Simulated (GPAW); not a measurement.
# Core-hole calculation of the Ni K edge in InNi3N (Pm-3m), part 2 of 3

Aim: the near-edge shape at the Ni K edge of InNi3N (Pm-3m), and what the core hole does to it.

GPAW 26.7.0; X-ray absorption from dipole matrix elements to empty bands, plane-wave PAW LDA.

So far. Step 2 (The field without a hole): The mesh shows no gap, so the system is treated as a metal and the core electron is put at the Fermi level (neutral cell). Step 3 (Spectrum without a core hole, Ni atom 2): Main maxima below 30 eV (height): 1.9 eV (0.45), 7.6 eV (1.27), 10.5 eV (1.10) and 18.2 eV (1.68). A K edge sees empty p states, which here mix into the lowest empty bands, so that weight starts at the zero.

### Step 5. Spectrum with XCH, Ni atom 2

The holes are 5.4 Å apart. In GPAW the data set carries the hole's charge, so charge=0 means a charged cell and charge=-1 a neutral one. The excited electron is kept in the cell, where it fills the lowest empty states and screens the hole. After the field has converged, empty bands are computed with the density fixed and the dipole matrix elements are summed.

xas.py reads:

```python
import numpy as np
from ase import Atoms
from ase.parallel import parprint, paropen
from gpaw import GPAW, PW, FermiDirac, Mixer, MixerDif, setup_paths
from gpaw.test import gen
setup_paths.insert(0, '.')
gen('Ni', name='fch1s', xcname='LDA', corehole=(1, 0, 1), write_xml=True)
from gpaw.mpi import world
world.barrier()

atoms = Atoms('In2Ni6N2',
    cell=[[3.83985571, 0, 3.83985571],
     [0, 3.83985571, 3.83985571],
     [0, -3.83985571, 3.83985571]],
    scaled_positions=[[0, 0, 0],
     [0, 0.5, 0.5],
     [0, 0.5, 0],
     [0, 0, 0.5],
     [0.5, 0, 0],
     [0.5, 0.5, 0.5],
     [0.5, 0, 0.5],
     [0.5, 0.5, 0],
     [0.5, 0.25, 0.75],
     [0.5, 0.75, 0.25]],
    magmoms=[0.0, 0.0, 2.0, 2.0, -2.0, -2.0, 2.0, 2.0, 0.0, 0.0],
    pbc=True)
atoms.calc = calc = GPAW(legacy_gpaw=True, mode=PW(500, force_complex_dtype=True), xc='LDA', setups={2: 'fch1s'},
    kpts={'size': (4, 4, 4), 'gamma': True}, occupations=FermiDirac(0.1),
    charge=-1, mixer=MixerDif(0.05, 8, 50), maxiter=150,
    convergence={'density': 0.0001, 'eigenstates': 1e-6}, txt='scf.txt')
energy = atoms.get_potential_energy() + calc.get_reference_energy()
ef = calc.get_fermi_level()
out = dict(energy=energy, fermi=ef, forces=atoms.get_forces().tolist(), magmoms=atoms.get_magnetic_moments().tolist())
parprint(f'all-electron energy {energy:.4f} eV, Fermi level {ef:.4f} eV')
ev = np.array([[calc.get_eigenvalues(k, s) for k in range(len(calc.get_ibz_k_points()))] for s in range(calc.get_number_of_spins())])
out['homo'], out['lumo'], out['counts'] = ev[ev < ef].max(), ev[ev > ef].min(), sorted(set((ev < ef).sum((0, 2)).tolist()))
out['filled'] = (ev[:, 0] < ef).sum(1).tolist()

from ase.units import Ha
from gpaw.xas import dipole_matrix_elements
nb = int(calc.get_number_of_electrons() / 2) + 100
top, nb = nb, nb + 8 + nb // 12
nscf = calc.fixed_density(kpts={'size': (5, 5, 5), 'gamma': True}, nbands=nb,
    convergence={'bands': top, 'eigenstates': 5e-3}, maxiter=60, txt='nscf.txt')
cell = atoms.cell.array
ops = [cell.T @ U.T @ np.linalg.inv(cell.T) for U in nscf.wfs.kd.symmetry.op_scc]
E = np.arange(-6, 34, 0.1)
fwhm = np.interp(E, [4, 25], [1.44, 3.5])
Y, X, zero, highest = 0, 0, 1e9, 1e9
for spin in range(nscf.get_number_of_spins()):
    wfs = nscf.wfs
    mine = wfs.bd.get_slice()  # this rank's bands
    A = dipole_matrix_elements(wfs.setups[2])
    eps = np.zeros((wfs.kd.nibzkpts, nb))
    d = np.zeros((3, A.shape[1], wfs.kd.nibzkpts, nb), complex)
    for kpt in wfs.kpt_u:
        if kpt.s == spin and 2 in kpt.P_ani:
            eps[kpt.k, mine] = kpt.eps_n * Ha
            d[:, :, kpt.k, mine] = (kpt.weight * wfs.nspins / 2) ** 0.5 * np.inner(A, kpt.P_ani[2])
    world.sum(eps)
    world.sum(d)
    T = np.einsum('amkn,bmkn->abkn', d, d.conj()).real
    T = sum(np.einsum('ai,ijkn,bj->abkn', R, T, R) for R in ops) / len(ops)
    empty = eps > ef
    zero, highest = min(zero, eps[empty].min()), min(highest, eps[:, top - 1].min())
    lines = [(eps, T, empty)] if spin == 0 else lines + [(eps, T, empty)]
for eps, T, empty in lines:
    f = np.einsum('aakn->akn', T).reshape(3, -1)
    x = eps.ravel() - zero
    w = np.interp(x, E, fwhm) / 2.35482
    g = np.exp(-0.5 * ((E[:, None] - x) / w) ** 2) / (w * (2 * np.pi) ** 0.5)
    Y = Y + (f * empty.ravel()) @ g.T
    X = X + (f * ~empty.ravel()) @ g.T
out.update(E=E.round(2).tolist(), xas=Y.tolist(), xes=X.tolist(), zero=zero, valid=highest - zero, nk=len(eps), nb=nb)
for i in range(0, len(E), 10):
    parprint(f'{E[i]:7.2f}', *(f'{v:10.3e}' for v in Y[:, i]))
import json
with paropen('out.json', 'w') as f:
    json.dump(out, f)
```

On the command line:

```
OMP_NUM_THREADS=1 mpirun -n 4 gpaw python xas.py
```

Numbers of over 12 decimals in the logs are rounded to 6 here.

Log:

```text
Input parameters:
  charge: -1
  convergence: {density: 0.0001,
                eigenstates: 1e-06}
  kpts: {gamma: True,
         size: (4, 4, 4)}
  maxiter: 150
  mixer: {backend: pulay,
          beta: 0.05,
          method: difference,
          nmaxold: 8,
          weight: 50}
  mode: {ecut: 500.0,
         force_complex_dtype: True,
         name: pw}
  occupations: {fixmagmom: False,
                name: fermi-dirac,
                width: 0.1}
  setups: {2: fch1s}

Initialize ...

[... PAW data sets ...]

Reference energy: -562057.517302  # eV

Spin-polarized calculation.
Initial magnetic moment: 4.000000

[... convergence settings ...]
Symmetries present (total): 4
  [... symmetry matrices ...]

64 k-points: 4 x 4 x 4 Monkhorst-Pack grid + [1/8,1/8,1/8]
24 k-points in the irreducible part of the Brillouin zone
       k-points in crystal coordinates                weights
   0:     0.00000000    0.00000000    0.00000000          1/64
   1:     0.00000000    0.25000000   -0.25000000          2/64
   2:     0.00000000    0.50000000    0.50000000          1/64
   3:     0.25000000   -0.25000000   -0.25000000          2/64
   4:     0.25000000   -0.25000000    0.50000000          4/64
   5:     0.25000000    0.00000000    0.00000000          2/64
   6:     0.25000000    0.00000000    0.25000000          4/64
   7:     0.25000000    0.00000000    0.50000000          2/64
   8:     0.25000000    0.25000000   -0.25000000          4/64
   9:     0.25000000    0.25000000    0.00000000          4/64
          ...
  23:     0.50000000    0.50000000    0.50000000          1/64

Wave functions: Plane wave expansion
  Cutoff energy: 500.000 eV
  Number of coefficients (min, max): 2858, 2891
  Pulay-stress correction: 0.000000 eV/Ang^3 (de/decut=0.000000)
  Using FFTW library
  Wavefunction extrapolation:
    Improved wavefunction reuse through dual PAW basis

Occupation numbers: Fermi-Dirac:
  width: 0.1000  # eV

Eigensolver
   Davidson(niter=2)

Densities:
  Coarse grid: 30*30*30 grid
  Fine grid: 60*60*60 grid
  Total Charge: 0.000000

Density mixing:
  Method: difference
  Backend: pulay
  Linear mixing parameter: 0.05
  old densities: 8
  Width of damping distribution: 1.1
  Damping of long wavelength oscillations: 50

[... Hamiltonian set-up ...]
Number of atoms: 10
Number of atomic orbitals: 98
Number of bands in calculation: 87
Number of valence electrons: 133
Bands to converge: occupied

... initialized

Initializing position-dependent things.

Density initialized from atomic densities
Creating initial wave functions:
  87 bands from LCAO basis set

               N
             Ni
            N  Ni
         In
          Ni
            Ni
             Ni
       Ni
         In

Atomic positions and initial magnetic moments

Positions:
   0 In     0.000000    0.000000    0.000000    ( 0.0000,  0.0000,  0.0000)
   1 In     0.000000    0.000000    3.839856    ( 0.0000,  0.0000,  0.0000)
   2 Ni     0.000000    1.919928    1.919928    ( 0.0000,  0.0000,  2.0000)
   3 Ni     0.000000   -1.919928    1.919928    ( 0.0000,  0.0000,  2.0000)
   4 Ni     1.919928    0.000000    1.919928    ( 0.0000,  0.0000, -2.0000)
   5 Ni     1.919928    0.000000    5.759784    ( 0.0000,  0.0000, -2.0000)
   6 Ni     1.919928   -1.919928    3.839856    ( 0.0000,  0.0000,  2.0000)
   7 Ni     1.919928    1.919928    3.839856    ( 0.0000,  0.0000,  2.0000)
   8 N      1.919928   -1.919928    5.759784    ( 0.0000,  0.0000,  0.0000)
   9 N      1.919928    1.919928    5.759784    ( 0.0000,  0.0000,  0.0000)

Unit cell:
           periodic     x           y           z      points  spacing
  1. axis:    yes    3.839856    0.000000    3.839856    30     0.1280
  2. axis:    yes    0.000000    3.839856    3.839856    30     0.1478
  3. axis:    yes    0.000000   -3.839856    3.839856    30     0.1478

[...]
iter:  12  -120.397544   -4.39  -3.21    -0.0069
iter:  13  -120.397481c  -4.61  -3.35    -0.0063
iter:  14  -120.396383c  -5.54  -3.53    -0.0063
iter:  15  -120.396178c  -5.21  -3.83    -0.0063
iter:  16  -120.396137c  -7.10c -4.12c   -0.0064

Converged after 16 iterations.

Dipole moment: (-0.000000, -0.000000, -0.000000) |e|*Ang

Total magnetic moment: (0.000000, 0.000000, -0.006361)
Local magnetic moments:
   0 In ( 0.000000,  0.000000,  0.000037)
   1 In ( 0.000000,  0.000000,  0.000037)
   2 Ni ( 0.000000,  0.000000, -0.008343)
   3 Ni ( 0.000000,  0.000000,  0.000260)
   4 Ni ( 0.000000,  0.000000,  0.000286)
   5 Ni ( 0.000000,  0.000000,  0.000286)
   6 Ni ( 0.000000,  0.000000,  0.000312)
   7 Ni ( 0.000000,  0.000000,  0.000312)
   8 N  ( 0.000000,  0.000000,  0.000515)
   9 N  ( 0.000000,  0.000000,  0.000515)

Energy contributions relative to reference atoms: (reference = -562057.517302)

Kinetic:       +140.501924
Potential:     -115.879669
External:        +0.000000
XC:            -144.862653
Entropy (-ST):   -0.118919
Local:           -0.096279
SIC:             +0.000000
--------------------------
Free energy:   -120.455596
Extrapolated:  -120.396137

Spin contamination: 8.288068 electrons
Showing only first 2 kpts
                      Up                     Down
 Kpt  Band  Eigenvalues  Occupancy  Eigenvalues  Occupancy
  0    64      9.02351    0.99996      9.02368    0.99996
  0    65      9.08670    0.99993      9.08674    0.99993
  0    66     10.17895    0.19735     10.16823    0.21488
  0    67     10.33255    0.05026     10.33169    0.05068

  1    64      9.12443    0.99989      9.12183    0.99990
  1    65      9.16871    0.99983      9.16867    0.99983
  1    66      9.98834    0.62321      9.98737    0.62548
  1    67     10.70647    0.00126     10.70051    0.00133

Fermi level: 10.03866

No gap
No difference between direct/indirect transitions

Forces in eV/Ang:
  0 In    0.00000    0.00000    0.00000
  1 In    0.00000    0.00000    0.00000
  2 Ni    0.00000    0.00000    0.00000
  3 Ni    0.00000    0.00000    0.00000
  4 Ni   -0.00000    0.00000    0.00000
  5 Ni    0.00000    0.00000   -0.00000
  6 Ni    0.00000    0.00000    0.00000
  7 Ni    0.00000   -0.00000   -0.00000
  8 N     0.55363    0.00000    0.00000
  9 N    -0.55363    0.00000    0.00000
Scalar-relativistic atomic LDA calculation for Ni (Nickel, Z=28)
Core hole in 1s state (1s occupation: 1.0)
600 radial gridpoints.
|------------------------------------------------|
|------------------------------------------------|
[... the atom generator's iteration count ...]

Energy contributions:
-------------------------
Kinetic:    +1223.879998
XC:           -53.069850
Potential:  -2381.487479
-------------------------
Total:      -1210.677332

state      eigenvalue         ekin         rmax
-----------------------------------------------
1s^1.0 :  -313.251645   396.006150        0.035
2s^2.0 :   -38.906168    76.597504        0.200
2p^6.0 :   -34.441347    76.049442        0.159
3s^2.0 :    -4.869961    17.150216        0.620
3p^6.0 :    -3.433483    15.489639        0.618
3d^8.0 :    -0.952222    10.900287        0.583
4s^2.0 :    -0.570148     1.970813        1.987
4p^0.0 :    -0.336120     1.272665        2.418
-----------------------------------------------
(units: Bohr and Hartree)

Generating PAW setup
Kinetic energy of the core from tauc = 1048.795935
Cutoffs:
rc(s)=2.200
rc(p)=2.280
rc(d)=2.150
rc(vbar)=2.220
rc(comp)=2.180
rc(nct)=2.280

Kinetic energy of the core states: 1039.798244
Charge: 1.0
Core electrons: 11.0
Valence electrons: 16.0
Pseudo-core charge: 0.029719
Shape function alpha=2.104
Pseudo-electron charge 3.652668
state    eigenvalue         norm
--------------------------------
4s(2) :    -0.570148     1.118509
*s    :     0.429852
3p(6) :    -3.433483     0.035119
4p(0) :    -0.336120     1.018635
3d(8) :    -0.952222     0.146902
*d    :     0.047778
--------------------------------

Diagonalizing with gridspacing h=0.050

state   all-electron     PAW
-------------------------------
4s:      -0.570148    -0.570533
3p:      -3.433483    -3.434132
3d:      -0.952222    -0.952912
*f:                   -0.019534
-------------------------------
all-electron energy -562177.9134 eV, Fermi level 10.0387 eV
  -6.00  4.197e-30  2.761e-30  2.761e-30
  -5.00  1.099e-23  8.014e-24  8.012e-24
  -4.00  2.023e-18  1.655e-18  1.654e-18
  -3.00  2.663e-14  2.488e-14  2.487e-14
  -2.00  2.622e-11  2.865e-11  2.864e-11
  -1.00  2.152e-09  2.887e-09  2.886e-09
  -0.00  1.907e-08  3.936e-08  3.935e-08
[...]
31.00  2.699e-07  3.887e-07  3.887e-07
  32.00  2.663e-07  4.040e-07  4.040e-07
  33.00  2.845e-07  4.032e-07  4.032e-07
```

The job ended after 2.1 min (4 MPI ranks of AMD EPYC 9R45 (Zen 5), shared host; peak memory 0.84 GiB).

The Ni K spectrum, Ni atom 2, excited-electron core hole (neutral cell) (energy from the lowest empty level; intensity scaled to a mean of 1 over the first 20 eV):

```
E (eV)  intensity
  -2.0       0.00
  -1.4       0.00
  -0.8       0.01
  -0.2       0.06
   0.4       0.16
   1.0       0.31
   1.6       0.44
   2.2       0.48
   2.8       0.44
   3.4       0.40
   4.0       0.36
   4.6       0.35
   5.2       0.48
   5.8       0.77
   6.4       1.16
   7.0       1.36
   7.6       1.25
   8.2       1.07
   8.8       1.01
   9.4       1.05
  10.0       1.12
  10.6       1.13
  11.2       1.09
  11.8       1.07
  12.4       1.11
  13.0       1.18
  13.6       1.21
  14.2       1.22
  14.8       1.28
  15.4       1.36
  16.0       1.45
  16.6       1.51
  17.2       1.55
  17.8       1.55
  18.4       1.50
  19.0       1.39
  19.6       1.26
  20.2       1.15
  20.8       1.07
  21.4       1.01
  22.0       0.96
  22.6       0.89
  23.2       0.84
  23.8       0.80
  24.4       0.78
  25.0       0.78
  25.6       0.78
  26.2       0.78
  26.8       0.77
  27.4       0.78
  28.0       0.80
  28.6       0.83
  29.2       0.86
  29.8       0.90
  30.4       0.93
  31.0       0.95
  31.6       0.97
```

Main maxima below 30 eV (height): 2.1 eV (0.48), 7.0 eV (1.36), 10.4 eV (1.13) and 17.6 eV (1.56). 

The total-energy difference is 8312.23 eV.

### Step 6. Reference energy of the cell

The cell changes for the next run, so it gets a reference energy of its own.

scf.py reads:

```python
import numpy as np
from ase import Atoms
from ase.parallel import parprint, paropen
from gpaw import GPAW, PW, FermiDirac, Mixer, MixerDif, setup_paths
from gpaw.test import gen
setup_paths.insert(0, '.')
gen('Ni', name='nch1s', xcname='LDA', corehole=(1, 0, 0), write_xml=True)
from gpaw.mpi import world
world.barrier()

atoms = Atoms('InNi3N',
    cell=[[3.83985571, 0, 0],
     [0, 3.83985571, 0],
     [0, 0, 3.83985571]],
    scaled_positions=[[0, 0, 0],
     [0, 0.5, 0.5],
     [0.5, 0, 0.5],
     [0.5, 0.5, 0],
     [0.5, 0.5, 0.5]],
    magmoms=[0.0, 2.0, -2.0, 2.0, 0.0],
    pbc=True)
atoms.calc = calc = GPAW(legacy_gpaw=True, mode=PW(500, force_complex_dtype=True), xc='LDA', setups={1: 'nch1s'},
    kpts={'size': (4, 4, 4), 'gamma': True}, occupations=FermiDirac(0.1),
    charge=0, mixer=MixerDif(0.05, 8, 50), maxiter=150,
    convergence={'density': 0.0001, 'eigenstates': 1e-6}, txt='scf.txt')
energy = atoms.get_potential_energy() + calc.get_reference_energy()
ef = calc.get_fermi_level()
out = dict(energy=energy, fermi=ef, forces=atoms.get_forces().tolist(), magmoms=atoms.get_magnetic_moments().tolist())
parprint(f'all-electron energy {energy:.4f} eV, Fermi level {ef:.4f} eV')
ev = np.array([[calc.get_eigenvalues(k, s) for k in range(len(calc.get_ibz_k_points()))] for s in range(calc.get_number_of_spins())])
out['homo'], out['lumo'], out['counts'] = ev[ev < ef].max(), ev[ev > ef].min(), sorted(set((ev < ef).sum((0, 2)).tolist()))
out['filled'] = (ev[:, 0] < ef).sum(1).tolist()
import json
with paropen('out.json', 'w') as f:
    json.dump(out, f)
```

On the command line:

```
OMP_NUM_THREADS=1 mpirun -n 4 gpaw python scf.py
```

Log:

```text
Input parameters:
  convergence: {density: 0.0001,
                eigenstates: 1e-06}
  kpts: {gamma: True,
         size: (4, 4, 4)}
  maxiter: 150
  mixer: {backend: pulay,
          beta: 0.05,
          method: difference,
          nmaxold: 8,
          weight: 50}
  mode: {ecut: 500.0,
         force_complex_dtype: True,
         name: pw}
  occupations: {fixmagmom: False,
                name: fermi-dirac,
[...]
*s    :     0.784720
3p(6) :    -2.618967     0.052480
4p(0) :    -0.049170     1.003908
3d(8) :    -0.335915     0.225674
*d    :     0.664085
--------------------------------

Diagonalizing with gridspacing h=0.050

state   all-electron     PAW
-------------------------------
4s:      -0.215280    -0.215531
3p:      -2.618967    -2.619713
3d:      -0.335915    -0.336667
*f:                    0.071842
-------------------------------
all-electron energy -285245.0499 eV, Fermi level 10.0151 eV
[key lines of the parts left out:]
Converged after 13 iterations.
Dipole moment: (-0.000000, -0.000000, -0.000000) |e|*Ang
Free energy:    -38.128874
Fermi level: 10.01506
```

The job ended after 9.2 s (4 MPI ranks; peak memory 0.27 GiB; 36 s of CPU time).

### Step 7. Spectrum with XCH, Ni atom 2

A smaller cell brings the holes closer; here they are 3.8 Å apart.

Changed against the first core-hole run: supercell atoms from 10 to 5.

Changes to xas.py since step 5:

```diff
@@ -10,19 +10,14 @@
 
-atoms = Atoms('In2Ni6N2',
-    cell=[[3.83985571, 0, 3.83985571],
-     [0, 3.83985571, 3.83985571],
-     [0, -3.83985571, 3.83985571]],
+atoms = Atoms('InNi3N',
+    cell=[[3.83985571, 0, 0],
+     [0, 3.83985571, 0],
+     [0, 0, 3.83985571]],
     scaled_positions=[[0, 0, 0],
      [0, 0.5, 0.5],
-     [0, 0.5, 0],
-     [0, 0, 0.5],
-     [0.5, 0, 0],
-     [0.5, 0.5, 0.5],
      [0.5, 0, 0.5],
      [0.5, 0.5, 0],
-     [0.5, 0.25, 0.75],
-     [0.5, 0.75, 0.25]],
-    magmoms=[0.0, 0.0, 2.0, 2.0, -2.0, -2.0, 2.0, 2.0, 0.0, 0.0],
+     [0.5, 0.5, 0.5]],
+    magmoms=[0.0, 2.0, -2.0, 2.0, 0.0],
     pbc=True)
-atoms.calc = calc = GPAW(legacy_gpaw=True, mode=PW(500, force_complex_dtype=True), xc='LDA', setups={2: 'fch1s'},
+atoms.calc = calc = GPAW(legacy_gpaw=True, mode=PW(500, force_complex_dtype=True), xc='LDA', setups={1: 'fch1s'},
     kpts={'size': (4, 4, 4), 'gamma': True}, occupations=FermiDirac(0.1),
@@ -40,6 +35,7 @@
 from gpaw.xas import dipole_matrix_elements
-nb = int(calc.get_number_of_electrons() / 2) + 100
-top, nb = nb, nb + 8 + nb // 12
-nscf = calc.fixed_density(kpts={'size': (5, 5, 5), 'gamma': True}, nbands=nb,
-    convergence={'bands': top, 'eigenstates': 5e-3}, maxiter=60, txt='nscf.txt')
+nb = int(calc.get_number_of_electrons() / 2) + 52
+top = nb
+nscf = calc.fixed_density(kpts={'size': (5, 5, 5), 'gamma': True},
+    convergence={'eigenstates': 1.0}, txt='nscf.txt')
+nscf.diagonalize_full_hamiltonian(nbands=nb)
 cell = atoms.cell.array
@@ -52,3 +48,3 @@
     mine = wfs.bd.get_slice()  # this rank's bands
-    A = dipole_matrix_elements(wfs.setups[2])
+    A = dipole_matrix_elements(wfs.setups[1])
     eps = np.zeros((wfs.kd.nibzkpts, nb))
@@ -56,5 +52,5 @@
     for kpt in wfs.kpt_u:
-        if kpt.s == spin and 2 in kpt.P_ani:
+        if kpt.s == spin and 1 in kpt.P_ani:
             eps[kpt.k, mine] = kpt.eps_n * Ha
-            d[:, :, kpt.k, mine] = (kpt.weight * wfs.nspins / 2) ** 0.5 * np.inner(A, kpt.P_ani[2])
+            d[:, :, kpt.k, mine] = (kpt.weight * wfs.nspins / 2) ** 0.5 * np.inner(A, kpt.P_ani[1])
     world.sum(eps)
```

On the command line:

```
OMP_NUM_THREADS=1 mpirun -n 4 gpaw python xas.py
```

Log:

```text
Input parameters:
  charge: -1
  convergence: {density: 0.0001,
                eigenstates: 1e-06}
  kpts: {gamma: True,
         size: (4, 4, 4)}
  maxiter: 150
  mixer: {backend: pulay,
          beta: 0.05,
          method: difference,
          nmaxold: 8,
          weight: 50}
  mode: {ecut: 500.0,
         force_complex_dtype: True,
         name: pw}
  occupations: {fixmagmom: False,
[...]
4s:      -0.570148    -0.570533
3p:      -3.433483    -3.434132
3d:      -0.952222    -0.952912
*f:                   -0.019534
-------------------------------
all-electron energy -276932.7079 eV, Fermi level 10.1193 eV
  -6.00  3.833e-30  3.638e-30  3.638e-30
  -5.00  1.056e-23  1.057e-23  1.056e-23
  -4.00  2.063e-18  2.212e-18  2.212e-18
  -3.00  2.885e-14  3.379e-14  3.378e-14
[...]
32.00  2.831e-07  4.056e-07  4.056e-07
  33.00  2.859e-07  3.939e-07  3.939e-07
[key lines of the parts left out:]
Converged after 20 iterations.
Dipole moment: (-0.000000, -0.000000, -0.000000) |e|*Ang
Free energy:    -82.197324
Fermi level: 10.11931
```

Run time: 42 s. Hardware: 4 MPI ranks; peak memory 0.55 GiB.

These settings depart from the first run's and aren't meant as converged.

The scaled spectrum changes by 4 % r.m.s. The highest intensity below 24 eV goes from 17.6 eV (1.56) to 17.8 eV (1.52).

```
E (eV)  first run  this run
  -2.0       0.00      0.00
  -0.5       0.03      0.04
   1.0       0.31      0.38
   2.5       0.46      0.40
   4.0       0.36      0.39
   5.5       0.60      0.66
   7.0       1.36      1.23
   8.5       1.02      1.06
  10.0       1.12      1.12
  11.5       1.07      1.04
  13.0       1.18      1.23
  14.5       1.25      1.32
  16.0       1.45      1.39
  17.5       1.56      1.51
  19.0       1.39      1.39
  20.5       1.11      1.10
  22.0       0.96      0.96
  23.5       0.81      0.83
  25.0       0.78      0.77
  26.5       0.77      0.79
  28.0       0.80      0.79
  29.5       0.88      0.88
  31.0       0.95      0.99
```

[end of part 2 of 3]

[Banner, clock and machine lines of the logs are left out without a mark of their own.]

[Logs are printed without paths, hosts, clocks, repeated set-up lines and the standing remarks that a program may print on its own settings, such as how far it seeks lower states.]

[Hosts, paths, dates, database ids (printed as entryN), source tags and the programs' standing remarks are cut or masked in the printed files.]

[Lists of maxima count a maximum above −3 eV only where it reaches 4 % of the highest in the window and stands out from its surroundings by 2 % of it (1.5 % where it reaches 55 %); shoulders and weaker maxima are passed over, and of the rest the first, up to two pre-edge ones and the few strongest are named.]
